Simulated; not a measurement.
**What other settings do to the phonons of AlP (model cell, started as NiAs type)**

Which inputs matter for the phonons of AlP (model cell, started as NiAs type), and which break the run?

Main program and level: unnamed code; DFT PBE, scalar-relativistic, plane waves, PAW.

The structure was built from a prototype and need not be the compound's stable phase.

### Step 1. Set-up

Symmetry: P6_3/mmc, No. 194, hexagonal system. Conventional cell: a = 3.599 Å, b = 3.599 Å, c = 5.790 Å, α = 90.00°, β = 90.00°, γ = 120.00°. Nearest to Al lie 6 P at 2.53 Å. P has 6 Al at 2.53 Å nearest. Farther neighbours are not listed.

### Step 2. Modes at Γ

The cell comes from relaxations at this level that are not shown. The zone centre comes first: it holds the modes that light can see, as far as symmetry allows. No field response is asked, since the mesh shows no gap.

input.yaml

```yaml
crystal:
  lattice:
    - [3.5994988713, 3.0482e-06, 0.0]
    - [-1.7997520754, 3.1172559393, 0.0]
    - [0.0, 0.0, 5.78976816]
  atoms:
    - { symbol: Al, position: [0.0, 0.0, 0.0] }
    - { symbol: Al, position: [0.0, 0.0, 0.5] }
    - { symbol: P, position: [0.3333333333, 0.6666666667, 0.25] }
    - { symbol: P, position: [0.6666666667, 0.3333333333, 0.75] }
kpoints:
  mp_grid: { grid: [12, 12, 6] }
hamiltonian:
  xc: pbe
scf:
  occupations: { method: methfessel_paxton, width: 0.15 }
output:
  eigenvalues: true
phonons:
  method: dfpt
```

Command:

```bash
> dft run input.yaml --threads 4 --pin off --max-ram 7168MiB --backend cpu --events-out ev --progress --plain --runs-dir out
```

Numbers of over 12 decimals in the logs are rounded to 6 here.

The log of the run:

```text
Engine: dft, x86_64-unknown-linux-gnu
Pseudopotentials: kind: paw
Pseudopotential: Al, paw, valence charge 3, recommended cutoff 420 eV (normal), Al.paw
Pseudopotential: P, paw, valence charge 5, recommended cutoff 420 eV (normal), P.paw
Functional definition: PBE
  parameter kappa = 0.804
  parameter beta = 0.066725
  exchange = pbe_x(kappa = kappa, mu = beta*pi^2/3)
  correlation = pbe_c(beta = beta)
Crystal: 4 atoms, lattice volume = 64.964 Å³
Basis set: ecut = 420 eV, 1243 PW (Γ), exchange–correlation on 50×50×80 points (8 copies of the dense FFT grid, shifted against one another)
Bands: 12, of which v1, the nominal top of the filled ones, is band 8 counted from 1 (7 counted from 0)
Symmetry: 24 space group operations
k-points: 242 of 864 (irreducible under 2 space group operations, time reversal used)
Non-local potential: Al, projectors of the file, l = 0: 2, l = 1: 2, l = 2: 1
Non-local potential: P, projectors of the file, l = 0: 2, l = 1: 2, l = 2: 2
PAW form: soft (Blöchl's): semilocal exchange-correlation on the pseudo side does not see the compensation charge
PAW one-centre angular grid: Al, 110 points (default); XC on 64 Gauss nodes
PAW one-centre angular grid: P, 110 points (default); XC on 64 Gauss nodes
Initial density: superposition of atomic densities (neutral atoms: chi_scale 0, normalization atom), corrected by the library's trained network
Initial wavefunctions: pseudopotential atomic-orbital guess
Functional: x = pbe(κ = 0.804, μ = 0.219515), c = pbe(β = 0.066725)
SCF iter   1: F=—  HF=-2587.892504 eV  |F-HF|=—  |Δ(HF+E_count)|=         —  Δρ=1.88e-3  dr2=1.66e-3  ethr=1.77e-3  ⟨swp⟩=6.3  Hψ=21030  notcnv=0
preconditioner: auto → none  [metal: Δε(μ)=0.006 eV  Ē_g=8.513 eV  σ=0.150 eV  W_gap=0.04  n_scr=8 (ndim 8)  ℏωp=18.4 eV  f_vac=0.000  D(μ)=0.73/eV (n_scr^D=2)  sad-step TF]
SCF iter   2: F=—  HF=-2587.892911 eV  |F-HF|=—  |Δ(HF+E_count)|=   4.07e-4  S|Δr|=    0.00e0  Δρ=1.21e-3  dr2=7.97e-4  ethr=1.04e-5  ⟨swp⟩=2.2  Hψ=6189  notcnv=0
SCF iter   3: F=—  HF=-2587.893057 eV  |F-HF|=—  |Δ(HF+E_count)|=   1.46e-4  S|Δr|=    0.00e0  Δρ=2.96e-4  dr2=8.99e-5  ethr=4.98e-6  ⟨swp⟩=2.0  Hψ=4798  notcnv=0
SCF iter   4: F=—  HF=-2587.893026 eV  |F-HF|=—  |Δ(HF+E_count)|=   3.04e-5  S|Δr|=    0.00e0  Δρ=8.43e-5  dr2=6.57e-6  ethr=5.62e-7  ⟨swp⟩=2.5  Hψ=4905  notcnv=0
SCF iter   5: F=—  HF=-2587.893026 eV  |F-HF|=—  |Δ(HF+E_count)|=   3.63e-7  S|Δr|=    0.00e0  Δρ=1.93e-5  dr2=4.18e-7  ethr=4.11e-8  ⟨swp⟩=2.0  Hψ=4798  notcnv=0
SCF iter   6: F=—  HF=-2587.893026 eV  |F-HF|=—  |Δ(HF+E_count)|=   8.69e-8  S|Δr|=    0.00e0  Δρ=5.87e-6  dr2=3.79e-8  ethr=2.61e-9  ⟨swp⟩=2.2  Hψ=4855  notcnv=0
SCF iter   7: F=—  HF=-2587.893026 eV  |F-HF|=—  |Δ(HF+E_count)|=   1.11e-8  S|Δr|=    0.00e0  Δρ=1.36e-6  dr2=2.06e-9  ethr=2.37e-10  ⟨swp⟩=2.7  Hψ=4992  notcnv=0
SCF iter   8: F=—  HF=-2587.893026 eV  |F-HF|=—  |Δ(HF+E_count)|=  6.79e-10  S|Δr|=    0.00e0  Δρ=1.61e-7  dr2=2.79e-11  ethr=1.29e-11  ⟨swp⟩=2.7  Hψ=4800  notcnv=0
SCF iter   9: F=-2587.893026 eV  HF=-2587.893026 eV  |F-HF|=1.36e-12  |Δ(HF+E_count)|=  1.05e-11  S|Δr|=    0.00e0  Δρ=1.00e-8  dr2=9.43e-14  ethr=1.00e-12  ⟨swp⟩=6.7  Hψ=16599  notcnv=0
SCF 1 converged in 9 iterations: F = -2587.893026 eV  dr2 = 9.43e-14
  greatest PAW one-centre occupation: 0.788 electrons in one spin orbital (limit 2), on the P atom at site 3 (counted from 0), in its partial waves of l = 0
DFPT response loops at Γ: preconditioner auto → Kerker (q_TF=auto, 2.160 Å⁻¹) (partly filled bands, converged f_vac=0.000); β = 1.00, the filter's whole step (`scf.mixing.beta` (0.50) is not read by the response loops under this deck's `scf.mixing.preconditioner`; to damp them name `kerker` or `kerker_dos`, under which they read `scf.mixing.beta`, and type it under 1.00, their step now; both keys bind the ground state too); Broyden in place of MSR1
SCF converged after 9 iterations
Stability not checked: this state was not tested for a lower state beside it, because cold or Methfessel-Paxton smearing, or corrected tetrahedra, fill the levels in a way that the test cannot read (fill_not_monotonic; see scf.lower_state_search)
Free energy (F): -2587.893026 eV
Harris-Foulkes:  -2587.893026 eV  (|F-HF|=1.36e-12)
Internal energy: -2587.893713 eV  (E = F + TS)
E sigma→0 (E₀):  -2587.893198 eV
Entropy (-TS):   0.000687 eV (0.172 meV/atom)
Fermi energy:    8.079169 eV
--- Per-component energies (eV) ---
  E_band       = 47.306946
  E_kinetic    = 190.199261
  E_local      = -80.605546  (includes V_loc(G=0)·N_el)
  E_nonlocal   = 87.173715
  E_hartree    = 27.437869
  E_xc         = -204.494838
  E_vxc        = -182.296835  (∫ρ·V_xc dr)
  E_paw        = -2073.041073  (= ΣΔE_a)
  E_vpaw       = -22.039390  (= ΣTr[D̂ρ^β])
  E_aug_tail   = 0.000002  (compensation charges beyond the density's cutoff)
  E_ewald      = -534.563103
  E_smearing   = 0.000687  (= −TS)
  E_closure    = 0.000000  (closes the sum)
  Σ components = -2587.893026   (vs F -2587.893026, Δ=0.00e0)
--- Band table (eV; the first three rows and the last of 242) ---
  k-point 0: bands = [... 4 lower, 7.6405, 7.8916, 7.8916, 8.6436, 10.7950, 11.1099, 13.2504, 13.2994]
  k-point 1: bands = [... 4 lower, 7.6756, 7.7461, 7.8969, 7.8969, 10.9466, 11.1298, 12.9151, 12.9151]
  k-point 2: bands = [... 4 lower, 7.7618, 7.7618, 7.8944, 7.8944, 11.0928, 11.1666, 12.4537, 12.4537]
  k-point 241: bands = [... 4 lower, 3.7530, 3.7530, 7.0720, 7.0720, 10.6821, 10.6821, 12.1623, 12.1623]
--- Phonons (Γ-DFPT): 4 representative perturbations + reference, on 242 of 864 k-points (Σ response iterations 12) ---
  k mesh reduced under 2 symmetry operations, with k and −k counted as one. Each operation leaves every solved perturbation unchanged. A smaller set is not used because it would not reduce the number of displacements times k-points to solve
  ASR residual: 7.021e-5 → 0.000e0 eV/Å²; symmetrization residual: 2.187e-5 eV/Å²
  ASR residual per site (eV/Å²): 7.02e-5 7.02e-5 2.07e-6 2.07e-6
  Γ frequencies (cm⁻¹): 0.00 0.00 0.00 177.62 177.62 220.05 257.14 257.14 308.90 310.81 310.81 421.15
  non-analytic LO–TO correction: not included (Born effective charges unavailable; polar crystals: no LO–TO splitting at Γ)
```

The job ended after 8.1 s (4 threads of AMD EPYC 9R45, shared host; peak memory 0.99 GiB; 30 s of CPU time).

In the SCF lines HF is the Harris–Foulkes energy and dr2 the Hartree energy of the density residual, in eV; the loop may stop once dr2 is under the threshold and the program's other checks hold. Hψ counts applications of the Hamiltonian.

This step gave:

```
volume per atom                                         : 16.24 Å³
gap on the k-mesh                                       : 0 eV
sum-rule residual before enforcement                    : 7.02e-5 eV/Å²
point group                                             : 6/mmm
highest optical mode at the zone centre (no LO-TO term) : 421.1 cm⁻¹
lowest optical zone-centre mode                         : 177.6 cm⁻¹
```

Patterns of degenerate modes are one choice out of their space. Modes at Γ, with each element's share of the kinetic energy:

```tsv
mode	frequency (cm⁻¹)	symmetry	Al %	P %
1	0.0	acoustic	47	53
2	0.0	acoustic	47	53
3	0.0	acoustic	47	53
4	177.6	E2u	100	0
5	177.6	E2u	100	0
6	220.1	A2u	53	47
7	257.1	E2g	0	100
8	257.1	E2g	0	100
9	308.9	B1g	0	100
10	310.8	E1u	53	47
11	310.8	E1u	53	47
12	421.1	B2u	100	0
```

Displacements in mode 4 (177.6 cm⁻¹), the largest set to 1:
```
Al1 -0.21 -1.00  0.00
Al2  0.21  1.00  0.00
P3   0.00  0.00  0.00
P4   0.00  0.00  0.00
```

Displacements in mode 12 (421.1 cm⁻¹), the largest set to 1:
```
Al1  0.00  0.00  1.00
Al2  0.00  0.00 -1.00
P3   0.00  0.00  0.00
P4   0.00  0.00  0.00
```

Before it was imposed, the acoustic sum rule was missed by 7.0e-5 eV/Å². Small misses are needed for a sound result but don't prove that mesh and cutoff are converged. The lowest optical mode is real, 178 cm⁻¹.

### Step 3. Response at finite wavevector

Stability and thermal properties need the whole zone. Linear response on a 3×3×2 q mesh gives force constants as far as a supercell of that size would.

Changes to input.yaml since step 2:

```diff
@@ -20 +20,9 @@
   method: dfpt
+  qmesh: [3, 3, 2]
+  temperatures: { t_max: 1000, t_step: 50 }
+  qpath:
+    path:
+      - [[0.0, 0.0, 0.0], [0.5, 0.0, 0.0], [0.33333333, 0.33333333, 0.0], [0.0, 0.0, 0.0], [0.0, 0.0, 0.5], [0.5, 0.0, 0.5], [0.33333333, 0.33333333, 0.5], [0.0, 0.0, 0.5]]
+      - [[0.5, 0.0, 0.5], [0.5, 0.0, 0.0]]
+      - [[0.33333333, 0.33333333, 0.5], [0.33333333, 0.33333333, 0.0]]
+    npoints: 10
```

The log of the run:

```text
Warning: phonons: the dynamical matrix that this run interpolates holds no multipole term above the dipole-dipole one, and a site of this crystal is no centre of inversion, so its interpolated transverse optical and acoustic branches and sound speeds can stay off near Gamma, and the density of states and the thermodynamics with them. What a run solves at a wave vector of phonons.qpoints, Gamma apart, where the deck admits one, is free of this, and under fd what a larger phonons.supercell samples
[...]
Crystal: 4 atoms, lattice volume = 64.964 Å³
Basis set: ecut = 420 eV, 1243 PW (Γ), exchange–correlation on 50×50×80 points (8 copies of the dense FFT grid, shifted against one another)
Bands: 12, of which v1, the nominal top of the filled ones, is band 8 counted from 1 (7 counted from 0)
Symmetry: 24 space group operations
k-points: 76 of 864
[...]
SCF iter   1: F=—  HF=-2587.892535 eV  |F-HF|=—  |Δ(HF+E_count)|=         —  Δρ=1.88e-3  dr2=1.67e-3  ethr=1.77e-3  ⟨swp⟩=6.3  Hψ=6566  notcnv=0
[...]
SCF iter   9: F=-2587.893026 eV  HF=-2587.893026 eV  |F-HF|=0.00e0  |Δ(HF+E_count)|=  1.05e-11  S|Δr|=    0.00e0  Δρ=9.85e-9  dr2=9.08e-14  ethr=1.00e-12  ⟨swp⟩=6.8  Hψ=5284  notcnv=0
SCF 1 converged in 9 iterations: F = -2587.893026 eV  dr2 = 9.08e-14
[...]
iter 1 solved again at ethr=1.92e-7 eV; its pass at ethr=3.10e-3 eV (dr2=3.08e-5 eV) is discarded
SCF iter   1: F=—  HF=-2587.893026 eV  |F-HF|=—  |Δ(HF+E_count)|=         —  Δρ=2.18e-7  dr2=1.55e-11  ethr=1.92e-7  ⟨swp⟩=3.2  Hψ=9430  notcnv=0
eigensolver tolerance schedule: the retry pair's looser diagonalisation over-reported the residual by 1988114.06 of it (diagonalisation noise at an unbounded share of the residual, at the tolerance the schedule requests for it); recorded, not acted on — ethr = c·dr2/N_el stays at c = 1.0e-1
[...]
SCF iter   2: F=—  HF=-2587.893026 eV  |F-HF|=—  |Δ(HF+E_count)|=   2.24e-7  S|Δr|=    0.00e0  Δρ=1.19e-7  dr2=5.24e-12  ethr=1.00e-12  ⟨swp⟩=2.9  Hψ=4878  notcnv=0
SCF iter   3: F=-2587.893026 eV  HF=-2587.893026 eV  |F-HF|=4.55e-13  |Δ(HF+E_count)|=  3.18e-12  S|Δr|=    0.00e0  Δρ=7.68e-8  dr2=1.89e-12  ethr=1.00e-12  ⟨swp⟩=1.0  Hψ=2128  notcnv=0
SCF 2 converged in 3 iterations: F = -2587.893026 eV  dr2 = 1.89e-12
phonons: the bands overlap, so this run is a metal and interpolates without the dipole-dipole term. If the crystal is really an insulator or semiconductor, its LO-TO splitting is missing
NSCF: frozen V_eff on 76 k-points
[...]
DFPT response loops at q = (0, 0, 0) (fractional): preconditioner auto → Kerker (q_TF=auto, 2.160 Å⁻¹) (partly filled bands, converged f_vac=0.000); β = 1.00, the filter's whole step (`scf.mixing.beta` (0.50) is not read by the response loops under this deck's `scf.mixing.preconditioner`; to damp them name `kerker` or `kerker_dos`, under which they read `scf.mixing.beta`, and type it under 1.00, their step now; both keys bind the ground state too); Broyden in place of MSR1
[...]
SCF converged after 9 iterations
[...]
Free energy (F): -2587.893026 eV
[...]
Internal energy: -2587.893713 eV  (E = F + TS)
E sigma→0 (E₀):  -2587.893198 eV
Entropy (-TS):   0.000687 eV (0.172 meV/atom)
Fermi energy:    8.079169 eV
[...]
--- Band table (eV; the first three rows and the last of 76) ---
  k-point 0: bands = [... 4 lower, 7.6405, 7.8916, 7.8916, 8.6436, 10.7950, 11.1099, 13.2504, 13.2994]
  k-point 1: bands = [... 4 lower, 7.6756, 7.7461, 7.8969, 7.8969, 10.9466, 11.1298, 12.9151, 12.9151]
  k-point 2: bands = [... 4 lower, 7.7618, 7.7618, 7.8944, 7.8944, 11.0928, 11.1666, 12.4537, 12.4537]
  k-point 75: bands = [... 4 lower, 2.8656, 2.8656, 7.6172, 7.6172, 10.6162, 10.6162, 11.1140, 11.1140]
--- Phonons (Γ-DFPT): 4 representative perturbations + reference (Σ response iterations 12) ---
  ASR residual: 6.972e-5 → 0.000e0 eV/Å²; symmetrization residual: 3.388e-7 eV/Å²
  ASR residual per site (eV/Å²): 6.97e-5 6.97e-5 2.30e-6 2.30e-6
[...]
--- Phonons (arbitrary-q DFPT): 6 irreducible q on the 3×3×2 mesh ---
  q = [0.0000, 0.0000, 0.0000] (star 1, of the zone-centre solve; hermiticity 5.39e-8, symmetrization 1.68e-8): -0.00 0.00 0.00 177.62 177.62 220.05 257.14 257.14 308.90 310.81 310.81 421.15
  q = [0.0000, 0.0000, -0.5000] (star 1, 4 solved perturbations in 908 linear systems a pass and spin channel, the states on 436 of 864 k-point pairs; hermiticity 8.16e-8, symmetrization 5.16e-8): 103.50 103.50 103.50 103.50 218.58 218.58 306.64 306.64 306.64 306.64 341.48 341.48
[...]
sum rule: each row above includes the acoustic sum rule's correction from the zone centre's row sums; it moved no ω² by more than (0.84 cm⁻¹)²
  mesh force constants: q→R imaginary residual 1.77e-16; ASR residual 6.972e-5 → 0.000e0 eV/Å²; symmetrization residual 7.105e-15 eV/Å²
  interpolated dispersion: 93 rows × 12 modes
  density of states and harmonic sums: on the 21×21×12 q-mesh, interpolated from the force constants of a 3×3×2 supercell (no non-analytic term)
  largest difference from the sums on the solved wave vectors: F 3.33e-2 eV, S 4.77e-5 and C_V 1.43e-5 eV/K
  zero-point energy: 0.181083 eV/cell   skipped modes (ω ≤ 0): 3   left out of the sums: 4.72e-5 of the cell's modes: C_V's classical limit lies that fraction below 3 k_B per atom; for a crystal, a wire or a layer, F and S can be off by more, and a phonons.interpolated_qmesh denser along its periods is the remedy for the sampling
```

Run time: 90 s. Hardware: 4 threads; peak memory 1.8 GiB; 5.6 min of CPU time.

This step gave:

```yaml
sum_rule_residual_before_enforcement: 6.97e-5 eV/Å²
lowest_frequency_on_the_path: 0 cm⁻¹
highest_frequency_on_the_path_or_at_a_solved_wavevector: 421.1 cm⁻¹
mean_frequency: 243.4 cm⁻¹
debye_temperature_second_moment: 477 K
logarithmic_mean_frequency: 227.8 cm⁻¹
lowest_mode_on_the_q_mesh_acoustic_modes_at_gamma_apart: 98.27 cm⁻¹
zero_point_energy_per_atom: 45.27 meV
heat_capacity_at_300_k: 22.09 J/(mol atoms K)
vibrational_entropy_at_300_k: 24.24 J/(mol atoms K)
```

Frequencies (cm⁻¹) solved at each irreducible wavevector; negative means imaginary. Frequencies by wavevector, by row:

```tsv
q in reciprocal lattice units	star	mode 1	mode 2	mode 3	mode 4	mode 10	mode 11	mode 12
0 0 0	1	0	0	0	177.6	310.8	310.8	421.1
0 0 -0.5	1	103.5	103.5	103.5	103.5	306.6	341.5	341.5
0 0.3333 0	6	98.3	110.2	174.1	206.1	332.1	359.7	384.4
0 0.3333 -0.5	6	149.8	149.8	159.3	159.3	299.7	341.4	341.4
0.3333 0.3333 0	2	162	175	179.9	179.9	324.4	324.4	347.4
0.3333 0.3333 -0.5	2	134.3	134.3	202.1	202.1	325	357	357
```

Symmetry leaves 6 wavevectors to solve. The lowest mode among them, the acoustic zeros apart, lies at q = (0, 0.333, 0) and is real, 98.3 cm⁻¹.

### Step 4. Test: Fermi-Dirac smearing 1 eV

The change under test: Fermi-Dirac smearing 1 eV. Smearing changes how the states near the Fermi level or the gap screen a displacement. Against the base run the input also has a 2×2×2 q mesh and a cap on SCF iterations.

Changes to input.yaml since step 3:

```diff
@@ -15,3 +15,4 @@
 scf:
-  occupations: { method: methfessel_paxton, width: 0.15 }
+  occupations: { method: fermi_dirac, width: 1.0 }
+  max_iter: 80
 output:
@@ -20,3 +21,3 @@
   method: dfpt
-  qmesh: [3, 3, 2]
+  qmesh: [2, 2, 2]
   temperatures: { t_max: 1000, t_step: 50 }
```

The log of the run:

```text
[...]
band count auto-derived: 19 (N_el = 16.0; filled up to band 8; 12 by the electrons, moments and atoms)
[...]
Crystal: 4 atoms, lattice volume = 64.964 Å³
Basis set: ecut = 420 eV, 1243 PW (Γ), exchange–correlation on 50×50×80 points (8 copies of the dense FFT grid, shifted against one another)
Bands: 19, of which v1, the nominal top of the filled ones, is band 8 counted from 1 (7 counted from 0)
Symmetry: 24 space group operations
k-points: 76 of 864
[...]
SCF iter   1: F=—  HF=-2589.834714 eV  |F-HF|=—  |Δ(HF+E_count)|=         —  Δρ=8.57e-3  dr2=7.67e-2  ethr=1.77e-3  ⟨swp⟩=6.8  Hψ=21625  notcnv=0
automatic band count: the SCF goes on with 30 bands, as 19 were too few: the levels above may hold too much charge
[...]
SCF iter   2: F=—  HF=-2589.822786 eV  |F-HF|=—  |Δ(HF+E_count)|=   1.19e-2  Δρ=6.21e-3  dr2=4.19e-2  ethr=4.80e-4  ⟨swp⟩=1.0  Hψ=2888  notcnv=0
[...]
SCF iter   8: F=-2589.810311 eV  HF=-2589.810311 eV  |F-HF|=2.27e-12  |Δ(HF+E_count)|=   4.87e-8  Δρ=3.36e-8  dr2=1.10e-12  ethr=1.00e-12  ⟨swp⟩=10.2  Hψ=14486  notcnv=0
SCF 1 converged in 8 iterations: F = -2589.810311 eV  dr2 = 1.10e-12
[...]
SCF iter   8: F=-2589.810228 eV  HF=-2589.810228 eV  |F-HF|=0.00e0  |Δ(HF+E_count)|=   1.25e-8  Δρ=6.01e-10  dr2=6.97e-17  ethr=1.00e-12  ⟨swp⟩=2.4  Hψ=4443  notcnv=0
SCF 2 converged in 8 iterations: F = -2589.810228 eV  dr2 = 6.97e-17
[...]
SCF converged after 8 iterations
Free energy (F): -2589.810311 eV
[...]
Internal energy: -2585.239228 eV  (E = F + TS)
E sigma→0 (E₀):  -2587.524769 eV
Entropy (-TS):   -4.571082 eV (-1142.771 meV/atom)
Fermi energy:    8.593156 eV
[...]
--- Band table (eV; the first three rows and the last of 76) ---
  k-point 0: bands = [... 4 lower, 7.5330, 7.8059, 7.8059, 8.5456, 10.7600, 11.0619, 13.2253, 13.2515, ... 18 higher]
  k-point 1: bands = [... 4 lower, 7.5684, 7.6617, 7.8086, 7.8086, 10.9166, 11.0836, 12.8820, 12.8820, ... 18 higher]
  k-point 2: bands = [... 4 lower, 7.6559, 7.6559, 7.7995, 7.7995, 11.0647, 11.1257, 12.4376, 12.4376, ... 18 higher]
  k-point 75: bands = [... 4 lower, 2.8155, 2.8155, 7.5165, 7.5165, 10.6364, 10.6364, 11.0981, 11.0981, ... 18 higher]
[...]
ASR residual: 6.718e-4 → 0.000e0 eV/Å²; symmetrization residual: 1.408e-6 eV/Å²
  ASR residual per site (eV/Å²): 1.28e-4 1.28e-4 6.72e-4 6.72e-4
[...]
--- Phonons (arbitrary-q DFPT): 4 irreducible q on the 2×2×2 mesh ---
[...]
interpolated dispersion: 93 rows × 12 modes
[...]
```

Run time: 83 s. Hardware: 4 threads; peak memory 1.9 GiB.

The run finished. A setting was moved off its sound value on purpose, so it serves as a test and not as the result.

The fault put into the input: a smearing of electronvolts.

(Continued in part 2 of 2.)

[Logs are printed without paths, hosts, clocks, repeated set-up lines and the standing remarks that a program may print on its own settings, such as how far it seeks lower states.]

[Hosts, paths, dates, database ids (printed as entryN), source tags and the programs' standing remarks are cut or masked in the printed files.]
